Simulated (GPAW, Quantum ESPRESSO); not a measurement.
**Core-hole calculation of the Ti K edge in TiNi (Pm-3m)**

Aim: the Ti K edge of TiNi (Pm-3m) by two routes, a Lanczos recursion (XSpectra) and a sum over empty bands (GPAW), to see which features are robust.

Calculated with Quantum ESPRESSO 7.5; core-hole supercells, plane-wave PAW LDA (first program; GPAW 26.7.0 follows as the second).

## 1. The starting structure

It takes space group Pm-3m (No. 221, cubic). The conventional cell has a = 3.015 Å, b = 3.015 Å, c = 3.015 Å, α = 90.00°, β = 90.00°, γ = 90.00°. Nearest to Ni lie 8 Ti at 2.61 Å. Nearest to Ti lie 8 Ni at 2.61 Å. Farther neighbours are not listed.

## 2. Ground state of the crystal (Quantum ESPRESSO)

A plain self-consistent run shows whether there is a gap and which moments survive; both decide the set-up of the core-hole run.

The PAW data sets are made with ld1.x, with reconstruction data.

Contents of scf.in:

```
&control
   calculation='scf', prefix='x', pseudo_dir='../pp', outdir='tmp', tprnfor=.true.
/
&system
   ibrav=0, nat=2, ntyp=2, nbnd=12
   ecutwfc=42, ecutrho=310
   occupations='smearing', smearing='mv', degauss=0.015
   nspin=2
   starting_magnetization(1)=0.20
/
&electrons
   conv_thr=2.0e-08, electron_maxstep=120
   mixing_beta=0.3, mixing_mode='local-TF'
/
ATOMIC_SPECIES
Ni 1.0 Ni.lda-n-kjpaw.UPF
Ti3 1.0 Ti.lda-nx-kjpaw.UPF
CELL_PARAMETERS angstrom
  3.01500000 0.00000000 0.00000000
  0.00000000 3.01500000 0.00000000
  0.00000000 0.00000000 3.01500000
ATOMIC_POSITIONS crystal
Ni   0.00000000 0.00000000 0.00000000
Ti3  0.50000000 0.50000000 0.50000000
K_POINTS automatic
9 9 9 0 0 0
```

The run is started by

```bash
$ OMP_NUM_THREADS=1 mpirun --oversubscribe --bind-to none -np 4 pw.x -nk 4 -in scf.in > scf.out
```

The log of the run:

```text
     [... banner and references ...]
using ibrav=0 with symmetry is DISCOURAGED, use correct ibrav instead

     G-vector sticks info
     --------------------

     Using Slab Decomposition

     bravais-lattice index     =            0
     lattice parameter (alat)  =       5.6975  a.u.
     unit-cell volume          =     184.9518 (a.u.)^3
     number of atoms/cell      =            2
     number of atomic types    =            2
     number of electrons       =        14.00
     number of Kohn-Sham states=           12
     kinetic-energy cutoff     =      42.0000  Ry
     charge density cutoff     =     310.0000  Ry
     scf convergence threshold =      2.0E-08
     mixing beta               =       0.3000
     number of iterations used =            8  local-TF  mixing
     Exchange-correlation= SLA  PZ   NOGX NOGC
                           (   1   1   0   0   0   0   0)

     celldm(1)=   5.697524  celldm(2)=   0.000000  celldm(3)=   0.000000
     celldm(4)=   0.000000  celldm(5)=   0.000000  celldm(6)=   0.000000

     crystal axes: (cart. coord. in units of alat)
               a(1) = (   1.000000   0.000000   0.000000 )
               a(2) = (   0.000000   1.000000   0.000000 )
               a(3) = (   0.000000   0.000000   1.000000 )

     reciprocal axes: (cart. coord. in units 2 pi/alat)
               b(1) = (  1.000000  0.000000  0.000000 )
               b(2) = (  0.000000  1.000000  0.000000 )
               b(3) = (  0.000000  0.000000  1.000000 )

     PseudoPot. #1 for Ni:     Pseudo is Projector augmented-wave + core cor, Zval = 10.0

     PseudoPot. #2 for Ti:     Pseudo is Projector augmented-wave + core cor, Zval =  4.0

     atomic species   valence    mass     pseudopotential
     Ni               10.00     1.00000     Ni( 1.00)
     Ti3               4.00     1.00000     Ti( 1.00)

     Starting magnetic structure
     atomic species   magnetization
     Ni              0.200
     Ti3             0.000

     48 Sym. Ops., with inversion, found

   Cartesian axes

     site n.     atom                  positions (alat units)
         1        Ni     tau(   1) = (   0.0000000   0.0000000   0.0000000  )
         2        Ti3    tau(   2) = (   0.5000000   0.5000000   0.5000000  )

     number of k points=    35  Marzari-Vanderbilt smearing, width (Ry)=  0.0150
                       cart. coord. in units 2pi/alat
        k(    1) = (   0.0000000   0.0000000   0.0000000), wk =   0.0013717
        k(    2) = (   0.0000000   0.0000000   0.1111111), wk =   0.0082305
        k(    3) = (   0.0000000   0.0000000   0.2222222), wk =   0.0082305
        k(    4) = (   0.0000000   0.0000000   0.3333333), wk =   0.0082305
        k(    5) = (   0.0000000   0.0000000   0.4444444), wk =   0.0082305
[...]
k(   33) = (   0.3333333   0.3333333   0.4444444), wk =   0.0329218
        k(   34) = (   0.3333333   0.4444444   0.4444444), wk =   0.0329218
        k(   35) = (   0.4444444   0.4444444   0.4444444), wk =   0.0109739

     Dense  grid:    17071 G-vectors     FFT dimensions: (  32,  32,  32)

     Smooth grid:     6859 G-vectors     FFT dimensions: (  24,  24,  24)

     Generating pointlists ...
     new r_m :   0.3572 (alat units)  2.0354 (a.u.) for type    1
     new r_m :   0.3572 (alat units)  2.0354 (a.u.) for type    2

     Initial potential from superposition of free atoms

     starting charge      13.9986, renormalised to      14.0000
     Starting wfcs are   18 randomized atomic wfcs
     Checking if some PAW data can be deallocated...

     per-process dynamical memory:    33.4 Mb

     Self-consistent Calculation

     iteration #  1     ecut=    42.00 Ry     beta= 0.30
     Davidson diagonalization with overlap
     ethr =  1.00E-02,  avg # of iterations =  2.1

     total energy              =    -264.64189430 Ry
[...]
total energy              =    -264.73464427 Ry
     estimated scf accuracy    <       0.07192528 Ry

     total magnetization       =     0.27 Bohr mag/cell
     absolute magnetization    =     0.28 Bohr mag/cell

     iteration #  5     ecut=    42.00 Ry     beta= 0.30
     Davidson diagonalization with overlap
     ethr =  3.20E-04,  avg # of iterations =  1.0

     total energy              =    -264.73301574 Ry
     estimated scf accuracy    <       0.05506157 Ry

     total magnetization       =     0.27 Bohr mag/cell
     absolute magnetization    =     0.28 Bohr mag/cell

[...]
total energy              =    -264.73066620 Ry
[...]
iteration # 14     ecut=    42.00 Ry     beta= 0.30
     Davidson diagonalization with overlap
     ethr =  1.77E-08,  avg # of iterations =  1.8

     total energy              =    -264.73066705 Ry
     estimated scf accuracy    <       0.00000058 Ry

     total magnetization       =     0.00 Bohr mag/cell
     absolute magnetization    =     0.00 Bohr mag/cell

     iteration # 15     ecut=    42.00 Ry     beta= 0.30
     Davidson diagonalization with overlap
     ethr =  4.17E-09,  avg # of iterations =  2.5

     total energy              =    -264.73066715 Ry
     estimated scf accuracy    <       0.00000007 Ry

     total magnetization       =     0.00 Bohr mag/cell
     absolute magnetization    =     0.00 Bohr mag/cell

     iteration # 16     ecut=    42.00 Ry     beta= 0.30
     Davidson diagonalization with overlap
     ethr =  5.34E-10,  avg # of iterations =  4.3

     Magnetic moment per site  (integrated on atomic sphere of radius R)
     atom   1 (R=0.357)  charge=  9.0094  magn=  0.0002
     atom   2 (R=0.357)  charge=  2.1633  magn=  0.0003

     End of self-consistent calculation

 ------ SPIN UP ------------

          k = 0.0000 0.0000 0.0000 (   847 PWs)   bands (ev):

     2.7482   6.7059   6.7059   8.5423   8.5423   8.5423  10.9264  10.9264
    13.0158  13.0158  13.0158  18.9961

          k = 0.0000 0.0000 0.1111 (   843 PWs)   bands (ev):

     2.9812   6.7982   6.8013   8.5267   8.5267   8.5758  10.8294  10.9611
    12.7179  12.7179  12.9774  17.8999

          k = 0.0000 0.0000 0.2222 (   844 PWs)   bands (ev):

     3.6544   7.0117   7.0691   8.4920   8.4920   8.6632  10.5557  10.9632
    12.0872  12.0872  12.8771  15.9897

          k = 0.0000 0.0000 0.3333 (   852 PWs)   bands (ev):

     4.6809   7.1586   7.4445   8.4604   8.4604   8.7675  10.1703  10.6107
    11.4959  11.4959  12.7574  14.6361

          k = 0.0000 0.0000 0.4444 (   848 PWs)   bands (ev):

     5.8428   6.9206   7.7677   8.4455   8.4455   8.8396   9.8388   9.9802
    11.1528  11.1529  12.6755  14.1994

[...]
------ SPIN DOWN ----------

[...]
k = 0.3333 0.3333 0.4444 (   856 PWs)   bands (ev):

     7.3891   7.4422   7.7581   7.9468   7.9988   8.6706   9.6760  10.0473
    12.4137  12.9265  14.7612  16.1783

          k = 0.3333 0.4444 0.4444 (   865 PWs)   bands (ev):

     7.4595   7.5204   7.7099   7.7747   8.6260   8.6416   9.4808   9.7129
    12.7009  13.3220  15.7048  16.6062

          k = 0.4444 0.4444 0.4444 (   870 PWs)   bands (ev):

     7.6231   7.7155   7.7155   8.3062   8.3495   8.3495   9.3967   9.3967
    13.3521  13.3521  16.5675  17.1309

     the Fermi energy is    10.5136 ev

!    total energy              =    -264.73066720 Ry
     total all-electron energy =     -4740.759725 Ry
     estimated scf accuracy    <       0.00000001 Ry
     smearing contrib. (-TS)   =      -0.00168293 Ry
     internal energy E=F+TS    =    -264.72898426 Ry

     The total energy is F=E-TS. E is the sum of the following terms:
     one-electron contribution =     -21.72059266 Ry
     hartree contribution      =      28.44358996 Ry
     xc contribution           =     -61.04320300 Ry
     ewald contribution        =     -69.02671527 Ry
     one-center paw contrib.   =    -141.38206330 Ry

     total magnetization       =     0.00 Bohr mag/cell
     absolute magnetization    =     0.00 Bohr mag/cell

     convergence has been achieved in  16 iterations

     Forces acting on atoms (cartesian axes, Ry/au):

     atom    1 type  1   force =     0.00000000    0.00000000    0.00000000
     atom    2 type  2   force =     0.00000000    0.00000000    0.00000000

     Total force =     0.000000     Total SCF correction =     0.000000

     XML data file, charge density, pseudopotentials, collected wavefunctions

=------------------------------------------------------------------------------=
   JOB DONE.
=------------------------------------------------------------------------------=
```

Elapsed: 5.5 s, on 4 MPI ranks of Arm Neoverse V2, shared host; peak memory 0.07 GiB; 22 s of CPU time.

Absorbing atoms carry a label of their own (element plus a letter or digit), as the spectrum program needs them as separate species.

The mesh shows no gap, so the system is treated as a metal and the core electron is put at the Fermi level (neutral cell).

## 3. Spectrum without a core hole, Ti atom 2 (Quantum ESPRESSO)

Without a hole the spectrum is the empty density of states of the right symmetry on the absorber, weighted by matrix elements. It needs only the small cell and serves as the baseline.

The absorber has 8 Ni at 2.61 Å and 6 Ti at 3.02 Å (cube and octahedron, as in bcc, site symmetry m-3m).

Contents of xspectra.in:

```
&input_xspectra
   calculation='xanes_dipole', edge='K'
   prefix='x', outdir='tmp', xiabs=2, xe0=10.5136
   xonly_plot=.false., x_save_file='xanes.sav'
   xniter=3000, xcheck_conv=20, xerror=0.005
   xcoordcrys=.false., xepsilon(1)=1, xepsilon(2)=0, xepsilon(3)=0
/
&plot
   xnepoint=352, xemin=-10, xemax=45, terminator=.true., cut_occ_states=.true.
   xgamma=0.47
/
&pseudos
   filecore='../Ti.wfc'
/
&cut_occ
   cut_desmooth=0.1, cut_stepl=0.05, cut_stepu=0.05, cut_ierror=1e-5
/
8 8 8 0 0 0
```

The run is started by

```bash
$ OMP_NUM_THREADS=1 mpirun --oversubscribe --bind-to none -np 4 xspectra.x -nk 4 -in xspectra.in > xspectra.out
```

The log of the run:

```text
     [... banner and references ...]
Reading input_file

     calculation: xanes_dipole

     xepsilon  [cartesian coordinates]:   1.000000   0.000000   0.000000

     xonly_plot: FALSE
        => complete calculation: Lanczos + spectrum plot

     filecore (core-wavefunction file): ../Ti.wfc

     main plot parameters:
        cut_occ_states: TRUE
        gamma_mode:  constant
        -> using xgamma [eV]:  0.47
        xemin [eV]: -10.00
        xemax [eV]:  45.00
        xnepoint:  352
        xe0 [eV]:  10.513600 (energy zero read in input file)

[...]
Results of STEP 1 successfully written in x_save_file
     x_save_file name:
     ->  xanes.sav
     x_save_file version:  2

     ... End STEP 1 ...

     ... Begin STEP 2 ...

     The spectrum is calculated using the following parameters:
        xe0 [eV]:   10.5136
        the occupied states are elimintate from the spectrum
        xemin [eV]: -10.00
        xemax [eV]:  45.00
        xnepoint:  352
        constant broadening parameter [eV]:    0.470
        Core level energy [eV]:  -4966.
         (from electron binding energy of neutral atoms in X-ray data booklet)

     Cross-section successfully written in xanes.dat

     ... End STEP 2 ...

                                END JOB XSpectra
```

The job ended after 14 s (4 MPI ranks; peak memory 0.11 GiB).

The Ti K spectrum, Ti atom 2, no core hole (energy from the energy zero of the input (xe0, at the border of filled and empty states); intensity scaled to a mean of 1 over the first 20 eV; the points at xe0, where the cut of filled states can leave a spike, are interpolated):

| E (eV) | intensity |
| --- | --- |
| -2.0 | 0.05 |
| -1.0 | 0.09 |
| 0.0 | 0.38 |
| 1.0 | 0.46 |
| 2.0 | 0.34 |
| 3.0 | 0.41 |
| 4.0 | 0.58 |
| 5.0 | 0.59 |
| 6.0 | 0.64 |
| 7.0 | 0.54 |
| 8.0 | 0.77 |
| 9.0 | 1.16 |
| 10.0 | 0.85 |
| 11.0 | 1.21 |
| 12.0 | 0.99 |
| 13.0 | 1.11 |
| 14.0 | 1.20 |
| 15.0 | 1.45 |
| 16.0 | 1.61 |
| 17.0 | 1.29 |
| 18.0 | 1.56 |
| 19.0 | 2.19 |
| 20.0 | 1.53 |
| 21.0 | 1.41 |
| 22.0 | 1.17 |
| 23.0 | 1.19 |
| 24.0 | 1.33 |
| 25.0 | 1.23 |
| 26.0 | 1.19 |
| 27.0 | 1.50 |
| 28.0 | 1.09 |
| 29.0 | 1.18 |
| 30.0 | 1.11 |
| 31.0 | 1.15 |
| 32.0 | 1.47 |

Main maxima below 30 eV (height): 0.5 eV (0.55), 4.4 eV (0.70), 5.7 eV (0.73), 9.1 eV (1.21), 15.7 eV (1.73), 17.6 eV (1.60), 19.0 eV (2.19), 23.8 eV (1.36) and 27.1 eV (1.54). A K edge sees empty p states. The weak features of the first eV are p character mixed into the empty d bands; the main 4p edge lies above them.

## 4. Another broadening

The final state's lifetime shortens with energy, so measured features broaden above the edge; the saved Lanczos coefficients are redrawn with a width that grows.

Contents of xspectra_plot.in:

```
&input_xspectra
   calculation='xanes_dipole', edge='K'
   prefix='x', outdir='tmp', xiabs=2, xe0=10.5136
   xonly_plot=.true., x_save_file='xanes.sav'
   xniter=3000, xcheck_conv=20, xerror=0.005
   xcoordcrys=.false., xepsilon(1)=1, xepsilon(2)=0, xepsilon(3)=0
/
&plot
   xnepoint=352, xemin=-10, xemax=45, terminator=.true., cut_occ_states=.true.
   gamma_mode='variable', gamma_energy(1)=4, gamma_energy(2)=25, gamma_value(1)=0.47, gamma_value(2)=4
/
&pseudos
   filecore='../Ti.wfc'
/
&cut_occ
   cut_desmooth=0.1, cut_stepl=0.05, cut_stepu=0.05, cut_ierror=1e-5
/
8 8 8 0 0 0
```

The run is started by

```bash
$ OMP_NUM_THREADS=1 xspectra.x -in xspectra_plot.in > xspectra_plot.out
```

The log of the run:

```text
     [... banner and references ...]
Reading input_file
     -------------------------------------------------------------------------

     calculation: xanes_dipole

     xonly_plot: TRUE
        => only the spectrum plot

     main plot parameters:
        cut_occ_states: TRUE
        gamma_mode:  variable
        -> first, constant up to point ( 4.00, 0.47) [eV]
        -> then, linear up to point (25.00, 4.00) [eV]
        -> finally, constant up to xemax
        xemin [eV]: -10.00
        xemax [eV]:  45.00
        xnepoint:  352
[...]
xemin [eV]: -10.00
        xemax [eV]:  45.00
        xnepoint:  352
        energy-dependent broadening parameter:
         -> first, constant up to point ( 4.00, 0.47) [eV]
         -> then, linear up to point (25.00, 4.00) [eV]
         -> finally, constant up to xemax
        Core level energy [eV]:  -4966.
         (from electron binding energy of neutral atoms in X-ray data booklet)

     Cross-section successfully written in xanes.dat

     -------------------------------------------------------------------------
                                END JOB XSpectra
     -------------------------------------------------------------------------
[key lines of the parts left out:]
Fermi level [eV]:  10.8743
```

The job ended after 6 s (1 MPI rank; peak memory 0.1 GiB).

With a Lorentzian half width 0.47 eV up to 4 eV, rising linearly to 4 eV at 25 eV, the maxima are 0.5 eV (0.61), 4.4 eV (0.74), 5.5 eV (0.73) and 18.5 eV (1.51).

## 5. Reference energy of the supercell (Quantum ESPRESSO)

The photon energy needs a difference of total energies, so the cell and mesh of the coming hole run are first run without a hole.

Contents of scf.in:

```
&control
   calculation='scf', prefix='x', pseudo_dir='../pp', outdir='tmp', tprnfor=.true.
/
&system
   ibrav=0, nat=16, ntyp=2, nbnd=77
   ecutwfc=42, ecutrho=310
   occupations='smearing', smearing='mv', degauss=0.015
   nspin=2
   starting_magnetization(1)=0.20
/
&electrons
   conv_thr=1.6e-07, electron_maxstep=120
   mixing_beta=0.3, mixing_mode='local-TF'
/
ATOMIC_SPECIES
Ni 1.0 Ni.lda-n-kjpaw.UPF
Ti 1.0 Ti.lda-nx-kjpaw.UPF
CELL_PARAMETERS angstrom
  6.03000000 0.00000000 0.00000000
  0.00000000 6.03000000 0.00000000
  0.00000000 0.00000000 6.03000000
ATOMIC_POSITIONS crystal
Ni   0.00000000 0.00000000 0.00000000
Ni   0.00000000 0.00000000 0.50000000
Ni   0.00000000 0.50000000 0.00000000
Ni   0.50000000 0.00000000 0.00000000
Ni   0.00000000 0.50000000 0.50000000
Ni   0.50000000 0.00000000 0.50000000
Ni   0.50000000 0.50000000 0.00000000
Ni   0.50000000 0.50000000 0.50000000
Ti   0.25000000 0.25000000 0.25000000
Ti   0.25000000 0.25000000 0.75000000
Ti   0.25000000 0.75000000 0.25000000
Ti   0.75000000 0.25000000 0.25000000
Ti   0.25000000 0.75000000 0.75000000
Ti   0.75000000 0.25000000 0.75000000
Ti   0.75000000 0.75000000 0.25000000
Ti   0.75000000 0.75000000 0.75000000
K_POINTS automatic
4 4 4 0 0 0
```

The run is started by

```bash
$ OMP_NUM_THREADS=1 mpirun --oversubscribe --bind-to none -np 4 pw.x -nk 4 -in scf.in > scf.out
```

The log of the run:

```text
     [... banner and references ...]
[banner, memory and clock lines left out]
Found identity + (  0.0000  0.0000 -0.5000) symmetry
     This is a supercell, fractional translations are disabled
     using ibrav=0 with symmetry is DISCOURAGED, use correct ibrav instead

     G-vector sticks info

     bravais-lattice index     =            0
     lattice parameter (alat)  =      11.3950  a.u.
[...]
atom    3 type  1   force =     0.00000000    0.00000000    0.00000000
[...]
atom   15 type  2   force =     0.00000433    0.00000433   -0.00000433
     atom   16 type  2   force =     0.00000433    0.00000433    0.00000433

     Total force =     0.000021     Total SCF correction =     0.000114
     SCF correction compared to forces is large: reduce conv_thr to get better values

     XML data file, charge density, pseudopotentials, collected wavefunctions
[key lines of the parts left out:]
!    total energy              =   -2117.84364258 Ry
total magnetization       =     0.00 Bohr mag/cell
the Fermi energy is    10.4258 ev
convergence has been achieved in  22 iterations
```

Wall time 2.4 min (4 MPI ranks); peak memory 0.33 GiB; 9.7 min of CPU time.

Reference energy: -516010.553 eV with the cores included.

(Continued in part 2 of 4.)

[Banner, clock and machine lines of the logs are left out without a mark of their own.]

[Logs are printed without paths, hosts, clocks, repeated set-up lines and the standing remarks that a program may print on its own settings, such as how far it seeks lower states.]

[Hosts, paths, dates, database ids (printed as entryN), source tags and the programs' standing remarks are cut or masked in the printed files.]

[Lists of maxima count a maximum above −3 eV only where it reaches 4 % of the highest in the window and stands out from its surroundings by 2 % of it (1.5 % where it reaches 55 %); shoulders and weaker maxima are passed over, and of the rest the first, up to two pre-edge ones and the few strongest are named.]
